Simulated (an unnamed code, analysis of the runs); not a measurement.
# Scatterers in a linear Bi chain, part 4 of 6

Which defect blocks the current most, and in which spin?

unnamed code; DFT RPBE, plane waves, PAW; relaxation of a chain's period (the session's first sound run).

So far, transmission at the energy nearest the Fermi level, one spin: step 5 (transmission between the leads, 14 atoms, defect CC set …) 2.05.

## 7. Relaxation of the scattering region, 12 atoms, defect one Bi replaced by Li

This step: DFT RPBE, plane waves, PAW; relaxation of a junction in a chain, ends held (unnamed code).

System of this step: linear Bi chain, one Bi replaced by Li. The cell holds 12 atoms: 11 Bi and 1 Li. Its edges and angles: a = 7.500 Å, b = 7.500 Å, c = 34.186 Å, α = 90.0°, β = 90.0°, γ = 90.0°. Regions: held atoms, 7 atoms (7 Bi); free atoms, 5 atoms (4 Bi and 1 Li). Vacuum lies along a and b. The structure's axis is c.

5 atoms at the defect are free to relax, while 7 stay where the perfect chain has them, so that the ends still repeat as a lead.

The input, input.yaml:

```yaml
crystal:
  lattice:
    - [7.5, 0.0, 0.0]
    - [0.0, 7.5, 0.0]
    - [0.0, 0.0, 34.1856671532]
  atoms:
    - { symbol: Bi, position: [0.5, 0.5, 0.0] }
    - { symbol: Bi, position: [0.5, 0.5, 0.084210894] }
    - { symbol: Bi, position: [0.5, 0.5, 0.168421788] }
    - { symbol: Bi, position: [0.5, 0.5, 0.252632682] }
    - { symbol: Bi, position: [0.5, 0.5, 0.336843576] }
    - { symbol: Bi, position: [0.5, 0.5, 0.42105447] }
    - { symbol: Li, position: [0.5, 0.5, 0.5] }
    - { symbol: Bi, position: [0.5, 0.5, 0.57894553] }
    - { symbol: Bi, position: [0.5, 0.5, 0.663156424] }
    - { symbol: Bi, position: [0.5, 0.5, 0.747367318] }
    - { symbol: Bi, position: [0.5, 0.5, 0.831578212] }
    - { symbol: Bi, position: [0.5, 0.5, 0.915789106] }
kpoints:
  mp_grid: { grid: [1, 1, 2] }
scf:
  occupations: { method: fermi_dirac, width: 0.05 }
hamiltonian:
  xc: rpbe
relax:
  constraints: [{ sites: [0, 1, 2, 3, 9, 10, 11] }]
  f_tol: 0.03
  max_steps: 40
```

Started as:

```console
$ dft run input.yaml --threads 4 --pin off --max-ram 8192MiB --backend cpu --events-out ev --progress --plain --runs-dir out
```

Numbers of over 12 decimals in the logs are rounded to 6 here.

The program printed:

```text
[...]
Crystal: 12 atoms, lattice volume = 1922.944 Å³
Basis set: ecut = 420 eV, 37611 PW (Γ), exchange–correlation on 108×108×480 points (8 copies of the dense FFT grid, shifted against one another)
Bands: 101, of which v1, the nominal top of the filled ones, is band 84 counted from 1 (83 counted from 0)
Symmetry: 16 space group operations
[...]
k-points: 2
[...]
SCF iter   1: F=—  HF=-136727.400806 eV  |F-HF|=—  |Δ(HF+E_count)|=         —  Δρ=2.09e-3  dr2=3.47e-1  ethr=1.77e-3  ⟨swp⟩=6.5  Hψ=851  notcnv=0  defer=1
[...]
SCF iter   6: F=-136727.364963 eV  HF=-136727.364967 eV  |F-HF|=4.07e-6  |Δ(HF+E_count)|=   1.72e-5  Δρ=1.25e-5  dr2=8.35e-6  ethr=1.34e-8  ⟨swp⟩=5.5  Hψ=769  notcnv=0
SCF 1 converged in 6 iterations: F = -136727.364963 eV  dr2 = 8.35e-6
[...]
relax step   1: F+E_penalty+E_count = -136727.36496290 eV  Δ(F+E_penalty+E_count) = +0.000e0 eV  max|allowed force component| = 1.627e0 eV/Å  Δτ_max = 0.0000 Å  (6 SCF iters, dr2 threshold 2.25e-5 eV, accepted)
[...]
SCF iter   5: F=-136727.572737 eV  HF=-136727.572743 eV  |F-HF|=6.15e-6  |Δ(HF+E_count)|=   8.56e-5  Δρ=3.32e-5  dr2=3.00e-5  ethr=5.95e-8  ⟨swp⟩=4.0  Hψ=831  notcnv=0
SCF 2 converged in 5 iterations: F = -136727.572737 eV  dr2 = 3.00e-5
relax step   2: F+E_penalty+E_count = -136727.57273729 eV  Δ(F+E_penalty+E_count) = -2.078e-1 eV  max|allowed force component| = 1.404e0 eV/Å  Δτ_max = 0.1904 Å  (5 SCF iters, dr2 threshold 1.00e-4 eV, accepted)
SCF iter   1: F=—  HF=-136727.703783 eV  |F-HF|=—  |Δ(HF+E_count)|=         —  Δρ=1.03e-3  dr2=5.22e-1  ethr=1.29e-3  ⟨swp⟩=4.5  Hψ=514  notcnv=0  defer=5
[...]
SCF iter   5: F=-136727.682890 eV  HF=-136727.682904 eV  |F-HF|=1.41e-5  |Δ(HF+E_count)|=   1.54e-5  Δρ=2.19e-5  dr2=2.30e-5  ethr=5.95e-8  ⟨swp⟩=4.0  Hψ=795  notcnv=0
SCF 3 converged in 5 iterations: F = -136727.682890 eV  dr2 = 2.30e-5
relax step   3: F+E_penalty+E_count = -136727.68288990 eV  Δ(F+E_penalty+E_count) = -1.102e-1 eV  max|allowed force component| = 2.025e-1 eV/Å  Δτ_max = 0.0636 Å  (5 SCF iters, dr2 threshold 1.00e-4 eV, accepted)
[...]
relax step   4: F+E_penalty+E_count = -136727.69457113 eV  Δ(F+E_penalty+E_count) = -1.168e-2 eV  max|allowed force component| = 8.821e-2 eV/Å  Δτ_max = 0.0343 Å  (5 SCF iters, dr2 threshold 2.56e-6 eV, accepted)
SCF iter   1: F=—  HF=-136727.698269 eV  |F-HF|=—  |Δ(HF+E_count)|=         —  Δρ=3.09e-4  dr2=6.12e-3  ethr=3.54e-5  ⟨swp⟩=5.0  Hψ=544  notcnv=0  defer=5
[...]
SCF iter   7: F=-136727.696908 eV  HF=-136727.696908 eV  |F-HF|=5.82e-9  |Δ(HF+E_count)|=   2.41e-8  Δρ=5.69e-7  dr2=1.19e-8  ethr=5.95e-11  ⟨swp⟩=5.0  Hψ=717  notcnv=0
SCF 5 converged in 7 iterations: F = -136727.696908 eV  dr2 = 1.19e-8
relax step   5: F+E_penalty+E_count = -136727.69690841 eV  Δ(F+E_penalty+E_count) = -2.337e-3 eV  max|allowed force component| = 3.795e-3 eV/Å  Δτ_max = 0.0226 Å  (7 SCF iters, accepted)
SCF converged after 7 iterations
Free energy (F): -136727.696908 eV
[...]
Internal energy: -136727.644003 eV  (E = F + TS)
E sigma→0 (E₀):  -136727.670456 eV
Entropy (-TS):   -0.052906 eV (-4.409 meV/atom)
Fermi energy:    -1.364997 eV
[...]
--- Forces (eV/Å), atoms counted from 1 ---
  atom   1  Bi     0.00000000     0.00000000     0.00000000
  atom   2  Bi    -0.00000000     0.00000000    -0.47946768
  atom   3  Bi    -0.00000000     0.00000000     1.08934480
  atom   4  Bi     0.00000000    -0.00000000    -0.81471152
  atom   5  Bi    -0.00000000     0.00000000     0.00379492
  atom   6  Bi    -0.00000000    -0.00000000     0.00247108
  atom   7  Li    -0.00000000     0.00000000     0.00000000
  atom   8  Bi    -0.00000000     0.00000000    -0.00247108
  atom   9  Bi    -0.00000000    -0.00000000    -0.00379492
  atom  10  Bi     0.00000000     0.00000000     0.81471152
  atom  11  Bi    -0.00000000     0.00000000    -1.08934480
  atom  12  Bi    -0.00000000     0.00000000     0.47946768
  max |Σ_I F_I| component: 5.55e-17 eV/Å
--- Relaxed structure (5 steps of the walk, 5 accepted, 0 SCFs on fresh bases) ---
  F+E_penalty+E_count = -136727.69690841 eV   max|allowed force component| = 3.795e-3 eV/Å
  atoms:
    - { symbol: Bi, position: [0.5, 0.5, 0.0] }
    - { symbol: Bi, position: [0.5, 0.5, 0.084211] }
    - { symbol: Bi, position: [0.5, 0.5, 0.168422] }
    - { symbol: Bi, position: [0.5, 0.5, 0.252632682] }
    - { symbol: Bi, position: [0.5, 0.5, 0.343167] }
    - { symbol: Bi, position: [0.5, 0.5, 0.422196] }
    - { symbol: Li, position: [0.5, 0.5, 0.5] }
    - { symbol: Bi, position: [0.5, 0.5, 0.577804] }
    - { symbol: Bi, position: [0.5, 0.5, 0.656833] }
    - { symbol: Bi, position: [0.5, 0.5, 0.747367318] }
    - { symbol: Bi, position: [0.5, 0.5, 0.831578] }
    - { symbol: Bi, position: [0.5, 0.5, 0.915789106] }
```

The job ended after 19 s (4 threads of Intel Xeon Platinum 8375C at 2.90GHz (Ice Lake), shared host; peak memory 2.4 GiB; 70 s of CPU time).

The steps of the relaxation:

```
step  energy less that of the first step (eV)  largest force component (eV/Å)
   1                                   0.0000                          1.6273
   2                                  -0.2078                          1.4038
   3                                  -0.3179                          0.2025
   4                                  -0.3296                          0.0882
   5                                  -0.3319                          0.0038
```

The run keeps the 16 symmetry operations that it works with, so distortions that break them were not tested.

The atoms that moved most (Å):

```
atom     dx     dy      dz  length
 Bi5  0.000  0.000   0.216   0.216
 Bi9  0.000  0.000  -0.216   0.216
 Bi8  0.000  0.000  -0.039   0.039
 Bi6  0.000  0.000   0.039   0.039
```

This step gave:

| Item | Value |
| --- | --- |
| energy at zero smearing | -136727.6705 eV |

The largest force component on a free atom ends at 0.004 eV/Å, under the limit of 0.03. Li ends nearest to Bi at 2.66 Å and Bi at 2.66 Å.

## 8. The open system, 12 atoms, defect one Bi replaced by Li

This step: DFT RPBE, plane waves, PAW; transmission of a junction in a chain (unnamed code).

The transmission is computed for this geometry in the same way.

The input, input.yaml:

```yaml
crystal:
  lattice:
    - [7.5, 0.0, 0.0]
    - [0.0, 7.5, 0.0]
    - [0.0, 0.0, 34.1856671532]
  atoms:
    - { symbol: Bi, position: [0.5, 0.5, 0.0] }
    - { symbol: Bi, position: [0.5, 0.5, 0.084210894] }
    - { symbol: Bi, position: [0.5, 0.5, 0.168421788] }
    - { symbol: Bi, position: [0.5, 0.5, 0.252632682] }
    - { symbol: Bi, position: [0.5, 0.5, 0.3431668353] }
    - { symbol: Bi, position: [0.5, 0.5, 0.4221956929] }
    - { symbol: Li, position: [0.5, 0.5, 0.5] }
    - { symbol: Bi, position: [0.5, 0.5, 0.5778043071] }
    - { symbol: Bi, position: [0.5, 0.5, 0.6568331647] }
    - { symbol: Bi, position: [0.5, 0.5, 0.747367318] }
    - { symbol: Bi, position: [0.5, 0.5, 0.831578212] }
    - { symbol: Bi, position: [0.5, 0.5, 0.915789106] }
kpoints:
  mp_grid: { grid: [1, 1, 4] }
scf:
  occupations: { method: fermi_dirac, width: 0.05 }
hamiltonian:
  xc: rpbe
output:
  transmission:
    e_range: [-2, 2]
    de: 0.035
    kmesh: [1, 1]
    reduced_basis: true
    leads: [[11, 0]]
  dos: { projected: true, e_range: [-4, 3] }
  write_potential: true
  write_density: true
  volumetric_format: npy
```

The program printed:

```text
[...]
Crystal: 12 atoms, lattice volume = 1922.944 Å³
Basis set: ecut = 420 eV, 37611 PW (Γ)
Bands: 101, of which v1, the nominal top of the filled ones, is band 84 counted from 1 (83 counted from 0)
Symmetry: 16 space group operations
[...]
k-points: 3 of 4
[...]
SCF iter   1: F=—  HF=-136727.782768 eV  |F-HF|=—  |Δ(HF+E_count)|=         —  Δρ=2.50e-3  dr2=7.61e-1  ethr=1.77e-3  ⟨swp⟩=7.3  Hψ=1309  notcnv=0  defer=1
[...]
SCF iter   8: F=-136727.700375 eV  HF=-136727.700375 eV  |F-HF|=2.07e-9  |Δ(HF+E_count)|=   7.57e-7  Δρ=1.31e-6  dr2=7.35e-8  ethr=5.95e-11  ⟨swp⟩=13.7  Hψ=981  notcnv=0
SCF 1 converged in 8 iterations: F = -136727.700375 eV  dr2 = 7.35e-8
[...]
transmission: 43 of 258 steps passed
transmission: 86 of 258 steps passed
[...]
transmission: 258 of 258 steps passed
[...]
SCF converged after 8 iterations
Free energy (F): -136727.700375 eV
[...]
Internal energy: -136727.651720 eV  (E = F + TS)
E sigma→0 (E₀):  -136727.676048 eV
Entropy (-TS):   -0.048655 eV (-4.055 meV/atom)
Fermi energy:    -1.365642 eV
[...]
--- Band table (eV) ---
  k-point 0: bands = [... 80 lower, -2.0520, -1.5520, -1.5520, -1.5130, -1.2179, -1.2179, -0.7295, -0.7295, ... 13 higher]
  k-point 1: bands = [... 80 lower, -2.0406, -1.5789, -1.5751, -1.5751, -1.1773, -1.1773, -0.7940, -0.7940, ... 13 higher]
  k-point 2: bands = [... 80 lower, -2.0291, -1.6412, -1.5963, -1.5963, -1.1316, -1.1316, -0.8538, -0.8538, ... 13 higher]
--- Transmission ---
  basis      : 497 plane waves across, 43 finite elements along
  points     : 1, standing for a mesh of 1 x 1
[...]
filled         : 29.4 meV under the level at which it is neutral
    channels       : 3.000000e0 a spin
[...]
junction   : crystal 0 to crystal 0, 1.44 to 32.75 Å
    transmission   : 1.539887e-1 a spin
[...]
conductance    : 2.1764e13 S/m² at 300 K (2.1821e13 on every other energy)
[...]
resistance     : 4.3528e-2 Ω µm² beyond half of each lead's own
```

The job ended after 35 s (4 threads; peak memory 3.2 GiB; 2.1 min of CPU time).

Numbers from this step:

| Property | Result |
| --- | --- |
| energy at zero smearing | -136727.6760 eV |
| transmission at the energy nearest the Fermi level, one spin | 0.1540 |
| step of the lead's Hamiltonian | 76.1 meV |
| conductance of the junction | 0.1580 G₀ |

Table of transmission, one spin by energy, zero at the Fermi level:

energy (eV), transmission, one spin and a bar:
```
   -2.000       0.02 
   -1.790       0.02 
   -1.615       0.02 
   -1.405       1.60 ##############################
   -1.195       0.07 #
   -0.985       0.04 
   -0.810       0.03 
   -0.600       0.03 
   -0.390       0.04 #
   -0.215       0.07 #
   -0.005       0.15 ###
    0.205       0.28 #####
    0.415       0.43 ########
    0.590       0.57 ###########
    0.765       0.65 ############
    0.800       0.64 ############
    1.010       0.44 ########
    1.185       0.29 #####
    1.395       0.28 #####
    1.605       0.37 #######
    1.815       0.54 ##########
```

Table of open channels of the lead, one spin by energy, zero at the Fermi level:

```
energy (eV)  open channels of the lead, one spin
      -2.00                                    1
      -1.90                                    1
      -1.79                                    1
      -1.69                                    1
      -1.58                                    1
      -1.48                                    1
      -1.37                                    3
      -1.23                                    3
      -1.12                                    3
      -1.02                                    3
      -0.92                                    3
      -0.81                                    3
      -0.70                                    3
      -0.60                                    3
      -0.49                                    3
      -0.39                                    3
      -0.28                                    3
      -0.18                                    3
      -0.07                                    3
      -0.01                                    3
       0.07                                    3
       0.17                                    3
       0.28                                    3
       0.38                                    3
       0.48                                    3
       0.59                                    3
       0.69                                    3
       0.80                                    3
       0.91                                    3
       1.01                                    3
       1.11                                    3
       1.22                                    3
       1.36                                    3
       1.47                                    3
       1.57                                    3
       1.68                                    3
       1.78                                    3
       1.89                                    1
       1.99                                    1
```

Projected DOS an atom over height of the atomic layer and energy from the Fermi level. Layers: Bi Bi Bi Bi Bi Bi Li Bi Bi Bi Bi Bi (hydrogen named only where alone); broadened by a Gaussian of 0.15 eV, since few k-points sample the long cell.

Ten even steps from '0' (0.00 states/eV) to '9' (4.42 states/eV), each cell a mean:
```
023411011432
122332023322
220242024202
021033033012
112123032121
312213031221
141503030514
121402020412
403301010330
224201010242
345144044154
555398089355
112132023121
000000000000
000000000000
100011011000
000000000000
000111011100
000010001000
111000000011
000000000000
000000000000
```
Columns: height of the atomic layer (Å) from 0 to 31.3 (not evenly spaced); rows upwards: energy from the Fermi level (eV) from -3.98 to 1.47.

The conductance is 0.158 G₀, with 3 channels a spin open in the lead. The lead's Hamiltonian steps by 76.1 meV, which the program calls too much for a lead. The largest term of the program's error estimate is 52 %.

## 9. Conductance and thermopower from T(E), 12 atoms

This step: Landauer integrals over the computed T(E), interpolated linearly between its energies (analysis of the runs above).

This step gave:

```yaml
conductance_at_300_k_interpolated_from_t_e: 0.1581 G₀
thermopower_at_300_k: -24.78 μV/K
lorenz_number_over_l0: 0.9995
```

T(E) held rigid; rough near sharp steps of T(E). The conductance at 300 K by shift of the leads' level:

```
shift of the leads' level (eV)  conductance at 300 K (G₀)
                         -1.65                     0.0155
                         -1.55                     0.0305
                         -1.40                      0.787
                         -1.30                      0.259
                         -1.20                     0.0767
                         -1.10                     0.0495
                         -0.95                     0.0352
                         -0.85                     0.0311
                         -0.75                     0.0297
                         -0.65                     0.0306
                         -0.50                     0.0359
                         -0.40                     0.0434
                         -0.30                     0.0563
                         -0.15                     0.0926
                         -0.05                      0.133
                          0.05                      0.186
                          0.15                      0.249
                          0.30                      0.349
                          0.40                      0.422
                          0.50                      0.500
                          0.65                      0.612
                          0.75                      0.644
                          0.85                      0.608
                          0.95                      0.512
                          1.10                      0.355
                          1.20                      0.294
                          1.30                      0.272
                          1.40                      0.281
                          1.55                      0.339
                          1.65                      0.402
```

T(E) held rigid; rough near sharp steps of T(E). Table of thermopower at 300 K by shift of the leads' level:

shift of the leads' level (eV), thermopower at 300 K (μV/K) and a bar from the least value:
```
    -1.65        -15 ##################
    -1.55       -218 
    -1.40        -15 ##################
    -1.30        121 ##############################
    -1.20         62 #########################
    -1.10         24 #####################
    -0.95         12 ####################
    -0.85          6 ####################
    -0.75          1 ###################
    -0.65         -4 ###################
    -0.50        -12 ##################
    -0.40        -17 ##################
    -0.30        -22 #################
    -0.15        -26 #################
    -0.05        -26 #################
     0.05        -23 #################
     0.15        -19 ##################
     0.30        -15 ##################
     0.40        -13 ##################
     0.50        -12 ##################
     0.65         -7 ###################
     0.75          0 ###################
     0.85          8 ####################
     0.95         16 #####################
     1.10         17 #####################
     1.20         10 ####################
     1.30          1 ###################
     1.40         -6 ###################
     1.55        -12 ##################
     1.65        -13 ##################
```

The two levels move by half the bias each and T(E) is held rigid. The current from the zero-bias T(E) by bias:

```
bias (V)  current from the zero-bias T(E) (μA)
   0.000                                     0
   0.100                                  1.23
   0.200                                  2.48
   0.300                                  3.77
   0.400                                  5.13
   0.500                                  6.56
   0.600                                  8.08
   0.700                                  9.71
   0.800                                  11.4
   0.900                                  13.3
   1.000                                  15.3
   1.100                                  17.5
   1.200                                  19.8
   1.300                                  22.2
   1.400                                  24.7
   1.500                                  27.3
   1.600                                  29.9
   1.700                                  32.5
   1.800                                  34.9
   1.900                                  37.1
   2.000                                  39.1
```

The thermopower is -24.8 μV/K. The Lorenz ratio is 1.00, where the Wiedemann-Franz law gives 1. Moving the level by up to 0.1 eV either way gives -27 to -21 μV/K.

[end of part 4 of 6]

[Logs are printed without paths, hosts, clocks, repeated set-up lines and the standing remarks that a program may print on its own settings, such as how far it seeks lower states.]

[Hosts, paths, dates, database ids (printed as entryN), source tags and the programs' standing remarks are cut or masked in the printed files.]
